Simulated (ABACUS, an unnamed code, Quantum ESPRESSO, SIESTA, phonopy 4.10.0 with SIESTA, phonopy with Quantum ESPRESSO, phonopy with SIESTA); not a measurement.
# Rb3TeI (Pm-3m): frozen phonons in the unit cell, part 2 of 2

Wanted: relaxed cell and Γ modes of Rb3TeI (Pm-3m), from more than one program.

Quantum ESPRESSO 7.5; DFT LDA, plane waves, GBRV ultrasoft pseudopotentials (first level; the others are named where they enter).

So far. Step 2 (A first look): A gap of 1.3 eV opens on this mesh, so the crystal is taken as an insulator; the start stands at -1.2 GPa. Step 6 (From forces to phonons, Quantum ESPRESSO LDA (own cell)): The lowest optical mode at Γ is imaginary, 42i cm⁻¹.

The structure was built from a prototype and need not be the compound's stable phase.

### Step 8. Forces on displaced atoms, SIESTA LDA DZP (own cell)

forces.py reads:

```python
import os
import numpy as np
from ase.io import read, write
from ase.units import Rydberg
from ase.calculators.siesta import Siesta
from ase.calculators.siesta.parameters import Species
from glob import glob

def calculator(label):
    return Siesta(label='siesta', directory=label, command='mpirun -n 2 siesta < PREFIX.fdf > PREFIX.out', xc='PW92', basis_set='DZP',
                  energy_shift=0.02 * Rydberg, mesh_cutoff=800 * Rydberg, spin='non-polarized', pseudo_path=os.path.abspath('pseudo'), symlink_pseudos=True,
                  species=[Species(symbol=e, basis_set='DZP', pseudopotential=e + '.psml') for e in ['I', 'Te', 'Rb']],
                  fdf_arguments={'kgrid.MonkhorstPack': ['4 0 0 0.0', '0 4 0 0.0', '0 0 4 0.0'], 'SCF.DM.Tolerance': 1e-6, 'MaxSCFIterations': 200, 'SCF.MustConverge': True,
                                 'ElectronicTemperature': '0.01 eV', 'SCF.Mixer.Weight': 0.2, 'SCF.Mixer.History': 8, 'Diag.ParallelOverK': True,
                                 'Grid.CellSampling': ['0.5 0.5 0.0', '0.5 0.0 0.5', '0.0 0.5 0.5']})

forces = []
for name in sorted(glob('POSCAR-*')):
    atoms = read(name, format='vasp')
    atoms.calc = calculator(name.replace('POSCAR', 'disp'))
    forces.append(atoms.get_forces())
    print(name, 'energy', round(atoms.get_potential_energy(), 6), 'eV  largest force', round(float(abs(forces[-1]).max()), 5), 'eV/A', flush=True)
np.save('forces.npy', np.array(forces))
```

POSCAR reads:

```
I  Te Rb
 1.0000000000000000
     6.4378521999999991    0.0000000000000000    0.0000000000000000
     0.0000000000000000    6.4378521999999991    0.0000000000000000
     0.0000000000000000    0.0000000000000000    6.4378521999999991
 I   Te  Rb 
   1   1   3
Direct
  0.0000000000000000  0.0000000000000000  0.0000000000000000
  0.5000000000000000  0.5000000000000000  0.5000000000000000
  0.5000000000000000  0.5000000000000000  0.0000000000000000
  0.5000000000000000  0.0000000000000000  0.5000000000000000
  0.0000000000000000  0.5000000000000000  0.5000000000000000
```

displace.py reads:

```python
import phonopy
from phonopy.interface.calculator import read_crystal_structure, write_supercells_with_displacements

cell, info = read_crystal_structure('POSCAR', interface_mode='vasp')
ph = phonopy.Phonopy(cell, supercell_matrix=[1, 1, 1], primitive_matrix='P')
ph.generate_displacements(distance=0.02)
write_supercells_with_displacements('vasp', ph.supercell, ph.supercells_with_displacements)
ph.save('phonopy_disp.yaml')
print(len(ph.supercells_with_displacements), 'displaced supercells of', len(ph.supercell), 'atoms')
```

Command:

```
python displace.py
python forces.py
```

Numbers from this step:

* net force left over, by displaced cell: 0, 2.00e-4, 0 eV/Å

The largest force components lie between 0.0076 and 0.12 eV/Å.

### Step 9. Force constants by phonopy, SIESTA LDA DZP (own cell)

phonons.py reads:

```python
import numpy as np
import phonopy

ph = phonopy.load('phonopy_disp.yaml', produce_fc=False, is_nac=False)
f = np.load('forces.npy')
ph.forces = f - f.mean(axis=1, keepdims=True)
ph.produce_force_constants()
ph.symmetrize_force_constants()
ph.run_qpoints([[0, 0, 0]])
print('THz', np.round(ph.qpoints.frequencies[0], 3))
ph.set_irreps([0, 0, 0], degeneracy_tolerance=0.05)
ph.show_irreps()
```

Command:

```
python phonons.py
```

Worked out from the results:

| Quantity | Value |
| --- | --- |
| highest optical zone-centre mode (no LO-TO term) | 187.4 cm⁻¹ |
| lowest optical zone-centre mode | -49.71 cm⁻¹ |

No LO-TO term; unit eigenvectors of the mass-weighted matrix. Modes at Γ, with each element's share of the kinetic energy (negative means imaginary):

```csv
mode,frequency (cm⁻¹),symmetry,I %,Te %,Rb %
1,-49.7,T2u,0,0,100
2,-49.7,T2u,0,0,100
3,-49.7,T2u,0,0,100
4,-27.3,T1u,39,3,57
5,-27.3,T1u,39,3,57
6,-27.3,T1u,39,3,57
7,0.0,T1u,25,25,50
8,0.0,T1u,25,25,50
9,0.0,T1u,25,25,50
10,45.4,T1u,36,37,27
11,45.4,T1u,36,37,27
12,45.4,T1u,36,37,27
13,187.4,T1u,0,35,65
14,187.4,T1u,0,35,65
15,187.4,T1u,0,35,65
```

The highest optical mode goes from 141 cm⁻¹ in the first level to 187 cm⁻¹, in a cell 9.8 % smaller, which alone would push it that way.

### Step 10. Side by side: Quantum ESPRESSO LDA GBRV ultrasoft 40 (own cell) and SIESTA LDA DZP (own cell)

Both runs label their modes, so like is set beside like.

Numbers from this step:

| Property | Result |
| --- | --- |
| root-mean-square difference | 26.62 cm⁻¹ |
| largest difference | 46.55 cm⁻¹ |

Optical modes, paired by symmetry label. Frequencies side by side, by row:

```csv
q (reciprocal lattice),mode,Quantum ESPRESSO LDA GBRV ultrasoft 40 (own cell) (cm⁻¹),SIESTA LDA DZP (own cell) (cm⁻¹)
0 0 0,1,-41.64,-27.27
0 0 0,2,-41.64,-27.27
0 0 0,3,-41.64,-27.27
0 0 0,4,-30.02,-49.71
0 0 0,5,-30.02,-49.71
0 0 0,6,-30.02,-49.71
0 0 0,10,36.91,45.43
0 0 0,11,36.91,45.43
0 0 0,12,36.91,45.43
0 0 0,13,140.8,187.4
0 0 0,14,140.8,187.4
0 0 0,15,140.8,187.4
```

The largest difference on the solved modes is 46.5 cm⁻¹, 33 % of the first level's highest frequency, on a mode that goes from 141 to 187 cm⁻¹.

### Step 11. All levels side by side

Results are set side by side.

Optical modes at the zone centre, no LO-TO term. Levels:

```csv
level,volume (Å³/atom),highest (cm⁻¹),median (cm⁻¹),lowest optical (cm⁻¹),imaginary modes
Quantum ESPRESSO LDA GBRV ultrasoft 40 (own cell),59.16,140.8,3.4,-41.6,6
SIESTA LDA DZP (own cell),53.37,187.4,9.1,-49.7,6
```

The highest mode spans 140.8 to 187.4 cm⁻¹ over the rows.

### Step 12. Outcome

```json
{
 "space group after relaxation": "Pm-3m",
 "highest and lowest optical mode, Quantum ESPRESSO LDA GBRV ultrasoft 40 (own cell)": "141 and -42 cm⁻¹",
 "highest and lowest optical mode, SIESTA LDA DZP (own cell)": "187 and -50 cm⁻¹",
 "highest optical zone-centre mode (no LO-TO term) (first level)": "140.8 cm⁻¹"
}
```

With Quantum ESPRESSO LDA the optical modes of Rb3TeI at the zone centre run from 42i to 141 cm⁻¹, so the structure is a saddle point at this level. Without the LO-TO term the highest polar mode is the transverse one. Each in its own relaxed cell, SIESTA LDA DZP misses Quantum ESPRESSO LDA GBRV ultrasoft 40 by 19 % of its highest frequency (root mean square). Imaginary modes count as negative numbers here; near zero a small change of the force constants moves a frequency far, so these shares overstate differences in soft modes and another measure could rank the levels otherwise. No phonons were obtained from ABACUS LDA. Every level has imaginary modes at the zone centre, so this structure is a saddle point. No LO-TO term was added to the displaced-cell results, so polar modes near Γ lack their splitting. These are harmonic frequencies at zero temperature: anharmonic shifts and linewidths and thermal expansion are left out. Spin-orbit coupling is left out, which can matter for the heavy elements here. The unnamed code's run uses PAW files made for PBE under another functional. The structure is a hypothetical one, built on a prototype.

[Host names and launcher messages were left out of these logs when they were recorded.]

[Logs are printed without paths, hosts, clocks, repeated set-up lines and the standing remarks that a program may print on its own settings, such as how far it seeks lower states.]

[Hosts, paths, dates, database ids (printed as entryN), source tags and the programs' standing remarks are cut or masked in the printed files.]
